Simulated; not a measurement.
# Lattice dynamics of HgSe (model cell, started as layered BN type)

Task: relax HgSe (model cell, started as layered BN type), then find its harmonic phonons.

Calculated with an electronic-structure code; DFT PBE, scalar-relativistic, plane waves, PAW; PAW set soft_1.

The structure was built from a prototype and need not be the compound's stable phase.

## Step 1: Starting point

Symmetry: P6_3/mmc, No. 194, hexagonal system. The conventional cell has a = 4.780 Å, b = 4.780 Å, c = 6.900 Å, α = 90.00°, β = 90.00°, γ = 120.00°. Nearest to Hg lie 3 Se at 2.76 Å. Se has 3 Hg at 2.76 Å nearest. Farther neighbours and most contacts between anions are not listed.

## Step 2: Relaxation

The cell and atoms are relaxed, since residual forces and stress would shift the frequencies.

File input.yaml:

```yaml
crystal:
  lattice:
    - [4.78046, 0.0, 0.0]
    - [-2.39023, 4.14, 0.0]
    - [0.0, 0.0, 6.9]
  atoms:
    - { symbol: Hg, position: [0.333333, 0.666667, 0.25] }
    - { symbol: Hg, position: [0.666667, 0.333333, 0.75] }
    - { symbol: Se, position: [0.666667, 0.333333, 0.25] }
    - { symbol: Se, position: [0.333333, 0.666667, 0.75] }
kpoints:
  mp_grid: { grid: [12, 12, 6] }
hamiltonian:
  xc: pbe
  pseudopotentials: { kind: paw, paw: { folder: soft_1 } }
scf:
  occupations: { method: gaussian, width: 0.1 }
output:
  forces: true
  stress: true
  eigenvalues: true
relax:
  adjacent_minimum: "off"
  f_tol: 0.005
  max_steps: 80
  cell: { stress_tol: 0.05 }
```

On the command line:

```bash
$ dft run input.yaml --threads 4 --pin off --max-ram 10240MiB --backend cpu --events-out ev --progress --plain --runs-dir out
```

Numbers of over 12 decimals in the logs are rounded to 6 here.

The log of the run:

```text
Warning: the atoms were moved onto the symmetric positions of the space group found under crystal.symmetry.tolerance 1.0e-5 (fractional; no operation is sought that the atoms, as they stand in a round, miss by more than twice it, and no atom is moved by as much as it), and the run uses the moved positions. Before a round's move an operation carried an atom to 4.78e-6 Å from where it should land, the largest such dist [...]
Engine: dft, aarch64-unknown-linux-gnu
Pseudopotentials: kind: paw
Pseudopotential: Hg, paw, valence charge 20, recommended cutoff 420 eV (normal), soft_1/Hg.paw
Pseudopotential: Se, paw, valence charge 16, recommended cutoff 420 eV (normal), soft_1/Se.paw
Functional definition: PBE
  parameter kappa = 0.804
  parameter beta = 0.066725
  exchange = pbe_x(kappa = kappa, mu = beta*pi^2/3)
  correlation = pbe_c(beta = beta)
Crystal: 4 atoms, lattice volume = 136.559 Å³
Basis set: ecut = 420 eV, 2585 PW (Γ), exchange–correlation on 64×64×96 points (8 copies of the dense FFT grid, shifted against one another)
Bands: 44, of which v1, the nominal top of the filled ones, is band 36 counted from 1 (35 counted from 0)
Symmetry: 24 space group operations
Space group: P63/mmc (ITA 194), of the structure as read, at distance tolerance 5.1e-5 Å
k-points: 76 of 864
Non-local potential: Hg, projectors of the file, l = 0: 3, l = 1: 2, l = 2: 2, l = 3: 1
Non-local potential: Se, projectors of the file, l = 0: 2, l = 1: 2, l = 2: 3, l = 3: 1
PAW form: soft (Blöchl's): semilocal exchange-correlation on the pseudo side does not see the compensation charge
PAW one-centre angular grid: Hg, 590 points (default); XC on 64 Gauss nodes
PAW one-centre angular grid: Se, 590 points (default); XC on 64 Gauss nodes
Initial density: superposition of atomic densities (chi_scale 0.1, normalization cell, long waves kept (reshape's long-wave potential 0.00 eV rms))
Initial wavefunctions: pseudopotential atomic-orbital guess
Functional: x = pbe(κ = 0.804, μ = 0.219515), c = pbe(β = 0.066725)
SCF iter   1: F=—  HF=-38569.879000 eV  |F-HF|=—  |Δ(HF+E_count)|=         —  Δρ=2.96e-2  dr2=1.05e0  ethr=3.10e-3  ⟨swp⟩=6.7  Hψ=12458  notcnv=0  defer=24
preconditioner: auto → LDOS  [insulator: Δε(μ)=0.220 eV  Ē_g=10.551 eV  σ=0.100 eV  W_gap=0.62  n_scr=34 (ndim 8)  ℏωp=19.1 eV  f_vac=0.212  D(μ)=1.38/eV (n_scr^D=2)  ε∞_Penn≈4.3  β→1.0]
SCF iter   2: F=—  HF=-38569.740627 eV  |F-HF|=—  |Δ(HF+E_count)|=   1.38e-1  Δρ=2.01e-2  dr2=6.86e-1  ethr=1.46e-3  ⟨swp⟩=3.0  Hψ=7320  notcnv=0  defer=209
SCF iter   3: F=—  HF=-38569.520266 eV  |F-HF|=—  |Δ(HF+E_count)|=   2.20e-1  Δρ=3.57e-3  dr2=1.64e-2  ethr=9.53e-4  ⟨swp⟩=4.0  Hψ=7391  notcnv=0  defer=209
SCF iter   4: F=—  HF=-38569.515936 eV  |F-HF|=—  |Δ(HF+E_count)|=   4.33e-3  Δρ=4.98e-4  dr2=3.04e-4  ethr=2.28e-5  ⟨swp⟩=2.1  Hψ=6007  notcnv=0  defer=209
SCF iter   5: F=—  HF=-38569.516034 eV  |F-HF|=—  |Δ(HF+E_count)|=   9.86e-5  Δρ=1.74e-4  dr2=2.55e-5  ethr=4.23e-7  ⟨swp⟩=2.0  Hψ=5400  notcnv=0  defer=209
SCF iter   6: F=—  HF=-38569.516075 eV  |F-HF|=—  |Δ(HF+E_count)|=   4.03e-5  Δρ=4.10e-5  dr2=1.43e-6  ethr=3.55e-8  ⟨swp⟩=2.0  Hψ=5803  notcnv=0  defer=209
SCF iter   7: F=-38569.516077 eV  HF=-38569.516077 eV  |F-HF|=1.54e-7  |Δ(HF+E_count)|=   2.05e-6  Δρ=9.62e-6  dr2=7.00e-8  ethr=1.39e-10  ⟨swp⟩=10.8  Hψ=17228  notcnv=0
SCF 1 converged in 7 iterations: F = -38569.516077 eV  dr2 = 7.00e-8
  greatest PAW one-centre occupation: 1.000 electrons in one spin orbital (limit 2), on the Hg atom at site 1 (counted from 0), in its partial waves of l = 0
relax step   1: F+E_penalty+E_count = -38569.51607677 eV  Δ(F+E_penalty+E_count) = +0.000e0 eV  max|allowed force component| = 1.758e-16 eV/Å  Δτ_max = 0.0000 Å  P = -3.712 GPa  Ω = 136.559 Å³  (7 SCF iters, dr2 threshold 1.00e-7 eV, accepted)
Crystal: 4 atoms, lattice volume = 117.372 Å³
Basis set: ecut = 420 eV, 2307 PW (Γ), exchange–correlation on 64×64×96 points (8 copies of the dense FFT grid, shifted against one another)
Initial density: handed on by an earlier stage of this run
Initial wavefunctions: those handed on with the density
iter 1 solved again at ethr=1.19e-5 eV; its pass at ethr=3.10e-3 eV (dr2=8.56e-3 eV) is discarded
SCF iter   1: F=—  HF=-38569.706902 eV  |F-HF|=—  |Δ(HF+E_count)|=         —  Δρ=3.52e-3  dr2=8.73e-3  ethr=1.19e-5  ⟨swp⟩=1.8  Hψ=18561  notcnv=0
preconditioner: auto → none  [metal: Δε(μ)=0.040 eV  Ē_g=10.990 eV  σ=0.100 eV  W_gap=0.22  n_scr=34 (ndim 8)  ℏωp=20.6 eV  f_vac=0.174  D(μ)=0.41/eV (n_scr^D=0)]
SCF iter   2: F=—  HF=-38569.705739 eV  |F-HF|=—  |Δ(HF+E_count)|=   1.16e-3  Δρ=1.54e-3  dr2=1.64e-3  ethr=1.19e-5  ⟨swp⟩=2.3  Hψ=4635  notcnv=0
SCF iter   3: F=—  HF=-38569.705883 eV  |F-HF|=—  |Δ(HF+E_count)|=   1.44e-4  Δρ=6.54e-4  dr2=5.72e-4  ethr=2.28e-6  ⟨swp⟩=2.0  Hψ=4711  notcnv=0
SCF iter   4: F=—  HF=-38569.705749 eV  |F-HF|=—  |Δ(HF+E_count)|=   1.34e-4  Δρ=8.94e-5  dr2=5.00e-6  ethr=7.94e-7  ⟨swp⟩=2.0  Hψ=4563  notcnv=0
SCF iter   5: F=—  HF=-38569.705770 eV  |F-HF|=—  |Δ(HF+E_count)|=   2.11e-5  Δρ=2.81e-5  dr2=5.60e-7  ethr=6.94e-9  ⟨swp⟩=2.0  Hψ=5815  notcnv=0
SCF iter   6: F=-38569.705770 eV  HF=-38569.705770 eV  |F-HF|=4.25e-8  |Δ(HF+E_count)|=   3.07e-7  Δρ=6.79e-6  dr2=2.60e-8  ethr=5.56e-10  ⟨swp⟩=6.0  Hψ=14566  notcnv=0
SCF 2 converged in 6 iterations: F = -38569.705770 eV  dr2 = 2.60e-8
relax step   2: F+E_penalty+E_count = -38569.70577014 eV  Δ(F+E_penalty+E_count) = -1.897e-1 eV  max|allowed force component| = 3.238e-16 eV/Å  Δτ_max = 0.0000 Å  P = +1.453 GPa  Ω = 117.372 Å³  energy of the carried Pulay correction = +3.274e-3 eV  (6 SCF iters, dr2 threshold 4.00e-7 eV, accepted)
Crystal: 4 atoms, lattice volume = 122.404 Å³
Basis set: ecut = 420 eV, 2393 PW (Γ), exchange–correlation on 64×64×96 points (8 copies of the dense FFT grid, shifted against one another)
iter 1 solved again at ethr=8.30e-7 eV; its pass at ethr=3.10e-3 eV (dr2=5.98e-4 eV) is discarded
SCF iter   1: F=—  HF=-38569.720445 eV  |F-HF|=—  |Δ(HF+E_count)|=         —  Δρ=1.02e-3  dr2=7.77e-4  ethr=8.30e-7  ⟨swp⟩=2.2  Hψ=17632  notcnv=0
preconditioner: auto → none  [metal: Δε(μ)=0.094 eV  Ē_g=10.822 eV  σ=0.100 eV  W_gap=0.48  n_scr=34 (ndim 8)  ℏωp=20.1 eV  f_vac=0.193  D(μ)=0.56/eV (n_scr^D=0)]
SCF iter   2: F=—  HF=-38569.720344 eV  |F-HF|=—  |Δ(HF+E_count)|=   1.01e-4  Δρ=4.40e-4  dr2=1.49e-4  ethr=8.30e-7  ⟨swp⟩=2.0  Hψ=4261  notcnv=0
SCF iter   3: F=—  HF=-38569.720395 eV  |F-HF|=—  |Δ(HF+E_count)|=   5.13e-5  Δρ=1.94e-4  dr2=5.28e-5  ethr=2.06e-7  ⟨swp⟩=2.0  Hψ=4714  notcnv=0
SCF iter   4: F=—  HF=-38569.720383 eV  |F-HF|=—  |Δ(HF+E_count)|=   1.24e-5  Δρ=2.66e-5  dr2=5.96e-7  ethr=7.34e-8  ⟨swp⟩=2.0  Hψ=4562  notcnv=0
SCF iter   5: F=-38569.720383 eV  HF=-38569.720383 eV  |F-HF|=5.33e-8  |Δ(HF+E_count)|=   1.88e-7  Δρ=9.99e-6  dr2=7.07e-8  ethr=5.56e-10  ⟨swp⟩=5.8  Hψ=14376  notcnv=0
SCF 3 converged in 5 iterations: F = -38569.720383 eV  dr2 = 7.07e-8
relax step   3: F+E_penalty+E_count = -38569.72038329 eV  Δ(F+E_penalty+E_count) = -1.461e-2 eV  max|allowed force component| = 1.023e-16 eV/Å  Δτ_max = 0.0000 Å  P = -0.364 GPa  Ω = 122.404 Å³  energy of the carried Pulay correction = +2.337e-3 eV  (5 SCF iters, dr2 threshold 4.00e-7 eV, accepted)
[...]
relax step   4: F+E_penalty+E_count = -38569.72190417 eV  Δ(F+E_penalty+E_count) = -1.521e-3 eV  max|allowed force component| = 3.704e-16 eV/Å  Δτ_max = 0.0000 Å  P = -0.015 GPa  Ω = 121.522 Å³  energy of the carried Pulay correction = +2.500e-3 eV  (4 SCF iters, dr2 threshold 4.00e-7 eV, accepted)
[...]
relax step   5: F+E_penalty+E_count = -38569.72196884 eV  Δ(F+E_penalty+E_count) = -6.467e-5 eV  max|allowed force component| = 1.480e-16 eV/Å  Δτ_max = 0.0000 Å  P = +0.013 GPa  Ω = 121.547 Å³  energy of the carried Pulay correction = +2.497e-3 eV  (6 SCF iters, accepted)
[...]
relax step   6: F+E_penalty+E_count = -38569.72199764 eV  Δ(F+E_penalty+E_count) = -2.881e-5 eV  max|allowed force component| = 7.401e-17 eV/Å  Δτ_max = 0.0000 Å  P = +0.020 GPa  Ω = 121.737 Å³  energy of the carried Pulay correction = +2.466e-3 eV  (7 SCF iters, accepted)
Basis set: ecut = 420 eV, 2393 PW (Γ), exchange–correlation on 64×64×90 points (8 copies of the dense FFT grid, shifted against one another)
Initial wavefunctions: pseudopotential atomic-orbital guess (no wavefunctions were taken with the density)
iter 1 solved again at ethr=1.87e-7 eV; its pass at ethr=3.10e-3 eV (dr2=1.35e-4 eV) is discarded
SCF iter   1: F=—  HF=-38569.719568 eV  |F-HF|=—  |Δ(HF+E_count)|=         —  Δρ=1.97e-4  dr2=7.76e-6  ethr=1.87e-7  ⟨swp⟩=3.0  Hψ=22208  notcnv=0
preconditioner: auto → none  [metal: Δε(μ)=0.120 eV  Ē_g=10.861 eV  σ=0.100 eV  W_gap=0.50  n_scr=34 (ndim 8)  ℏωp=20.2 eV  f_vac=0.188  D(μ)=0.44/eV (n_scr^D=0)]
SCF iter   2: F=—  HF=-38569.719582 eV  |F-HF|=—  |Δ(HF+E_count)|=   1.44e-5  Δρ=9.37e-5  dr2=1.78e-6  ethr=1.08e-8  ⟨swp⟩=2.0  Hψ=5644  notcnv=0
SCF iter   3: F=—  HF=-38569.719586 eV  |F-HF|=—  |Δ(HF+E_count)|=   3.44e-6  Δρ=2.45e-5  dr2=4.00e-7  ethr=2.47e-9  ⟨swp⟩=2.0  Hψ=4483  notcnv=0
SCF iter   4: F=—  HF=-38569.719586 eV  |F-HF|=—  |Δ(HF+E_count)|=   4.11e-8  Δρ=6.07e-6  dr2=1.81e-8  ethr=5.56e-10  ⟨swp⟩=2.0  Hψ=5923  notcnv=0
SCF iter   5: F=—  HF=-38569.719586 eV  |F-HF|=—  |Δ(HF+E_count)|=   1.02e-8  Δρ=2.07e-6  dr2=1.28e-9  ethr=2.51e-11  ⟨swp⟩=2.0  Hψ=4800  notcnv=0
SCF iter   6: F=-38569.719586 eV  HF=-38569.719586 eV  |F-HF|=8.00e-11  |Δ(HF+E_count)|=   2.27e-9  Δρ=3.36e-7  dr2=3.15e-11  ethr=1.00e-12  ⟨swp⟩=3.7  Hψ=15231  notcnv=0
SCF 7 converged in 6 iterations: F = -38569.719586 eV  dr2 = 3.15e-11
relax step   7: F+E_penalty+E_count = -38569.71958562 eV  Δ(F+E_penalty+E_count) = +2.412e-3 eV  max|allowed force component| = 2.220e-16 eV/Å  Δτ_max = 0.0000 Å  P = +0.015 GPa  Ω = 121.737 Å³  stress off target by 1.77e-2 GPa  SCF on the basis re-selected at this cell (its energy is not comparable with the rows above)  (6 SCF iters)
basis re-selected at this cell: Δ(F+E_penalty+E_count) = +2.412e-3 eV, ΔP = -0.005 GPa vs the last step (what re-selecting the basis moved, of the pressure what is left beyond the Pulay correction that the steps carried, after the strain that the cell walked since its last selection, with what the two solves' SCF thresholds leave and, on support functions, any second-order correction that the steps lacked; it is no measure of the basis error at this ecutwfc). The dense FFT grid was sized anew with the basis: this SCF ran on 32×32×45 points, the steps before it on 32×32×48, so part of this shift can come from that change (see relax.cell in the input reference). [rest of the remark cut]
SCF converged after 6 iterations
Free energy (F): -38569.719586 eV
Harris-Foulkes:  -38569.719586 eV  (|F-HF|=8.00e-11)
Internal energy: -38569.717365 eV  (E = F + TS)
E sigma→0 (E₀):  -38569.718476 eV
Entropy (-TS):   -0.002220 eV (-0.555 meV/atom)
Fermi energy:    7.231282 eV
--- Per-component energies (eV) ---
  E_band       = -1824.187887
  E_kinetic    = 1368.533549
  E_local      = -12322.837980  (includes V_loc(G=0)·N_el)
  E_nonlocal   = -541.904766
  E_hartree    = 5818.038088
  E_xc         = -588.561418
  E_vxc        = -676.738940  (∫ρ·V_xc dr)
  E_paw        = -24174.853879  (= ΣΔE_a)
  E_vpaw       = -1287.315989  (= ΣTr[D̂ρ^β])
  E_aug_tail   = 0.000206  (compensation charges beyond the density's cutoff)
  E_ewald      = -8128.131164
  E_smearing   = -0.002220  (= −TS)
  E_closure    = -0.000000  (closes the sum)
  Σ components = -38569.719586   (vs F -38569.719586, Δ=0.00e0)
--- Forces (eV/Å), atoms counted from 1 ---
  atom   1  Hg     0.00000000    -0.00000000     0.00000000
  atom   2  Hg     0.00000000     0.00000000     0.00000000
  atom   3  Se     0.00000000     0.00000000     0.00000000
  atom   4  Se     0.00000000    -0.00000000     0.00000000
  max |Σ_I F_I| component: 0.00e0 eV/Å
--- Stress (GPa, compression-positive) ---
        0.017675       0.000000       0.000000
        0.000000       0.017675       0.000000
        0.000000       0.000000       0.010297
  P = ⅓ Tr σ = 0.0152 GPa (0.152 kbar)
--- Band table (eV; the first three rows and the last of 76) ---
  k-point 0: bands = [... 32 lower, 6.3346, 6.6391, 6.6391, 7.0461, 7.2213, 7.2213, 12.6983, 12.6983, ... 4 higher]
  k-point 1: bands = [... 32 lower, 6.4685, 6.6798, 6.6798, 7.1850, 7.1850, 7.5039, 12.7037, 12.7037, ... 4 higher]
  k-point 2: bands = [... 32 lower, 6.7901, 6.7901, 7.0283, 7.0830, 7.0830, 7.9348, 12.7613, 12.7613, ... 4 higher]
  k-point 75: bands = [... 32 lower, 4.5502, 4.5502, 7.1406, 7.1406, 11.0566, 11.0566, 11.1782, 11.1782, ... 4 higher]
--- Relaxed structure (6 steps of the walk, 6 accepted, 1 SCFs on fresh bases) ---
  F+E_penalty+E_count = -38569.71958562 eV   max|allowed force component| = 2.220e-16 eV/Å   (the final SCF, on the basis selected at the relaxed cell)
  cell:  # Å, volume = 121.7371 Å³
    - [4.582857, 0.0, 0.0]
    - [-2.291428, 3.968871, 0.0]
    - [0.0, 0.0, 6.692985]
  atoms:
    - { symbol: Hg, position: [0.333333, 0.666667, 0.25] }
    - { symbol: Hg, position: [0.666667, 0.333333, 0.75] }
    - { symbol: Se, position: [0.666667, 0.333333, 0.25] }
    - { symbol: Se, position: [0.333333, 0.666667, 0.75] }
```

Wall time 34 s (4 threads of Arm Neoverse V2, shared host); peak memory 0.68 GiB; 2.2 min of CPU time.

The steps of the relaxation:

| step | energy less that of the first step (eV) | largest force component (eV/Å) | pressure (GPa) | volume (Å³) |
| --- | --- | --- | --- | --- |
| 1 | 0.0000 | 0.0000 | -3.71 | 136.56 |
| 2 | -0.1897 | 0.0000 | 1.45 | 117.37 |
| 3 | -0.2043 | 0.0000 | -0.36 | 122.40 |
| 4 | -0.2058 | 0.0000 | -0.02 | 121.52 |
| 5 | -0.2059 | 0.0000 | 0.01 | 121.55 |
| 6 | -0.2059 | 0.0000 | 0.02 | 121.74 |
| 7* | -0.2035 | 0.0000 | 0.02 | 121.74 |

Relaxation steps marked * repeat the geometry before them on a plane-wave basis chosen anew for their cell, so energy and pressure can jump there.

The run keeps the 24 symmetry operations that it works with, so distortions that break them were not tested.

| conventional cell, symmetrised | before | after | change |
| --- | --- | --- | --- |
| a (Å) | 4.780 | 4.583 | -4.1 % |
| b (Å) | 4.780 | 4.583 | -4.1 % |
| c (Å) | 6.900 | 6.693 | -3.0 % |
| volume (Å³/atom) | 34.14 | 30.43 | -10.9 % |

Final coordinates:

```xyz
4
Lattice="4.5829 0.0000 0.0000 -2.2914 3.9689 0.0000 0.0000 0.0000 6.6930" Properties=species:S:1:pos:R:3 pbc="T T T"
Hg    0.0000    2.6459    1.6732
Hg    2.2914    1.3230    5.0197
Se    2.2914    1.3230    1.6732
Se    0.0000    2.6459    5.0197
```

This step gave:

```yaml
pressure: 0.01522 GPa
volume_per_atom: 30.43 Å³
gap_on_the_k_mesh: 0 eV
```

In this step the volume went from 34.14 to 30.43 Å³/atom.

## Step 3: Relaxation

The relaxation is repeated from its end on the same settings, as a check that it has come to rest.

input.yaml, the sections that differ from step 2:

```yaml
crystal:
  lattice:
    - [4.5828569593, 0.0, 0.0]
    - [-2.2914284797, 3.9688705487, 0.0]
    - [0.0, 0.0, 6.6929850901]
  atoms:
    - { symbol: Hg, position: [0.3333333333, 0.6666666667, 0.25] }
    - { symbol: Hg, position: [0.6666666667, 0.3333333333, 0.75] }
    - { symbol: Se, position: [0.6666666667, 0.3333333333, 0.25] }
    - { symbol: Se, position: [0.3333333333, 0.6666666667, 0.75] }
output:
  forces: true
  stress: true
  eigenvalues: true
  write_density: true
  write_potential: true
  elf: true
  volumetric_format: npy
# kpoints, hamiltonian, scf, relax: as in step 2
```

The log of the run:

```text
[...]
Crystal: 4 atoms, lattice volume = 121.737 Å³
Basis set: ecut = 420 eV, 2393 PW (Γ), exchange–correlation on 64×64×90 points (8 copies of the dense FFT grid, shifted against one another)
Bands: 44, of which v1, the nominal top of the filled ones, is band 36 counted from 1 (35 counted from 0)
Symmetry: 24 space group operations
[...]
k-points: 76 of 864
[...]
--- Relaxed structure (1 steps of the walk, 1 accepted, 1 SCFs on fresh bases) ---
[...]
cell:  # Å, volume = 121.7371 Å³
    - [4.582857, 2.886752339811165e-11, 0.0]
    - [-2.291428, 3.968871, 0.0]
    - [0.0, 0.0, 6.6929850901]
  atoms:
    - { symbol: Hg, position: [0.333333, 0.666667, 0.250000] }
    - { symbol: Hg, position: [0.666667, 0.333333, 0.750000] }
    - { symbol: Se, position: [0.666667, 0.333333, 0.250000] }
    - { symbol: Se, position: [0.333333, 0.666667, 0.750000] }
[key lines of the parts left out:]
SCF converged after 5 iterations
Free energy (F): -38569.719586 eV
Fermi energy:    7.231282 eV
P = ⅓ Tr σ = 0.0152 GPa (0.152 kbar)
```

Run time: 12 s. Hardware: 4 threads; peak memory 0.64 GiB; 47 s of CPU time.

Little changed from the start: no atom moved by 0.005 Å and no cell edge by 0.1 %.

In this step the volume went from 30.43 to 30.43 Å³/atom.

## Step 4: Relaxing to small forces for the phonons

Phonons need a cell at rest on their own settings, so the relaxation is repeated with tight tolerances on forces and stress on the k mesh and occupations of the first response run.

input.yaml, the sections that differ from step 3:

```yaml
scf:
  occupations: { method: methfessel_paxton, width: 0.2 }
output:
  forces: true
  stress: true
  eigenvalues: true
relax:
  adjacent_minimum: "off"
  f_tol: 0.001
  max_steps: 60
  cell: { stress_tol: 0.01 }
# crystal, kpoints, hamiltonian: as in step 3
```

The log of the run:

```text
[...]
Crystal: 4 atoms, lattice volume = 121.737 Å³
Basis set: ecut = 420 eV, 2393 PW (Γ), exchange–correlation on 64×64×90 points (8 copies of the dense FFT grid, shifted against one another)
Bands: 44, of which v1, the nominal top of the filled ones, is band 36 counted from 1 (35 counted from 0)
Symmetry: 24 space group operations
[...]
k-points: 76 of 864
[...]
--- Relaxed structure (4 steps of the walk, 4 accepted, 1 SCFs on fresh bases) ---
[...]
cell:  # Å, volume = 121.6031 Å³
    - [4.584190, 2.887591838009324e-11, 0]
    - [-2.292095, 3.970025, 0]
    - [0, 0, 6.681727]
  atoms:
    - { symbol: Hg, position: [0.333333, 0.666667, 0.250000] }
    - { symbol: Hg, position: [0.666667, 0.333333, 0.750000] }
    - { symbol: Se, position: [0.666667, 0.333333, 0.250000] }
    - { symbol: Se, position: [0.333333, 0.666667, 0.750000] }
[key lines of the parts left out:]
SCF converged after 4 iterations
Free energy (F): -38569.712011 eV
Fermi energy:    7.222458 eV
P = ⅓ Tr σ = 0.0005 GPa (0.005 kbar)
```

It took 22 s on 4 threads; peak memory 0.65 GiB; 84 s of CPU time.

Step by step:

| step | energy less that of the first step (eV) | largest force component (eV/Å) | pressure (GPa) | volume (Å³) |
| --- | --- | --- | --- | --- |
| 1 | 0.0000 | 0.0000 | -0.01 | 121.74 |
| 2 | 0.0000 | 0.0000 | 0.01 | 121.67 |
| 3 | 0.0000 | 0.0000 | -0.01 | 121.60 |
| 4 | 0.0000 | 0.0000 | 0.00 | 121.60 |
| 5* | 0.0000 | 0.0000 | 0.00 | 121.60 |

Relaxation steps marked * repeat the geometry before them on a plane-wave basis chosen anew for their cell, so energy and pressure can jump there.

The run keeps the 24 symmetry operations that it works with, so distortions that break them were not tested.

| conventional cell, symmetrised | before | after | change |
| --- | --- | --- | --- |
| a (Å) | 4.583 | 4.584 | +0.0 % |
| b (Å) | 4.583 | 4.584 | +0.0 % |
| c (Å) | 6.693 | 6.682 | -0.2 % |
| volume (Å³/atom) | 30.43 | 30.40 | -0.1 % |

This step gave:

```
pressure        : 4.82e-4 GPa
volume per atom : 30.40 Å³
```

The forces vanish by symmetry and the pressure is 0.000 GPa, within the tolerances set. The cell now holds 30.40 Å³/atom.

[end of part 1 of 2]

[Logs are printed without paths, hosts, clocks, repeated set-up lines and the standing remarks that a program may print on its own settings, such as how far it seeks lower states.]

[Hosts, paths, dates, database ids (printed as entryN), source tags and the programs' standing remarks are cut or masked in the printed files.]
